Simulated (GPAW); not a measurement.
# Polarising 1T-BiSeBr monolayer with a field along the normal

The dipole of the cell at several fields, atoms fixed. What does the strongest field give, and what length does the slope stand for?

Set-up. GPAW 26.7.0, plane waves (400 eV), PAW setups, PBE, 9×9 mesh, a dipole layer in the vacuum; geometry relaxed without an applied field with GPAW. The cell's area is 15.16 Å², and e/ε0 = 180.95 V Å.

The runs, one held back:

```tsv
field (V/Å)	dipole (e Å)
−0.2	−0.0569
−0.1	−0.0129
−0.05	0.0091
0.05	0.0530
0.1	0.0750
0.2	0.1188
0.3	?
```

Q: What is the dipole at 0.3 V/Å?

**Working.** A line through the 6 points has the slope α = 0.439 e Å per V/Å and the intercept p₀ = 0.0310 e Å (r.m.s. residual 5.0e−05). At 0.3 V/Å it gives p = 0.0310 + 0.439 × 0.3 = 0.1628 e Å; the run gives 0.1627 e Å, so the response stays linear to 0.1 % of the induced part. Dividing by ε0 and the area: α/(ε0 A) = 0.439 × 180.95 / 15.16 = 5.24 Å, against 3.47 Å between the outer nuclei. For a gapped layer this length is t(1 − 1/ε), so it fixes ε only once a thickness t is chosen.

Caveats: This is the electronic response alone; ions that move would add to it in polar layers. No run was spin-polarised, so magnetic states weren't tested. Spin-orbit coupling is left out, which matters for the heavier atoms here. Layers with unlike faces were relaxed with their cell in a fully periodic cell without the dipole layer, so their atoms felt a small spurious field.

Measured cost of this study's runs, whether or not they are used above (GPAW, PBE, BiSeBr, 3 atoms, k-mesh 9×9), all on 1 thread of Arm Neoverse V2, shared host:

| run | cutoff | runs | wall time |
| --- | --- | --- | --- |
| relaxation | 600 eV | 1 | 7.1 min |
| whole script | 400 eV | 8 | 23 to 68 s each |

[Logs are printed without paths, hosts, clocks, repeated set-up lines and the standing remarks that a program may print on its own settings, such as how far it seeks lower states.]
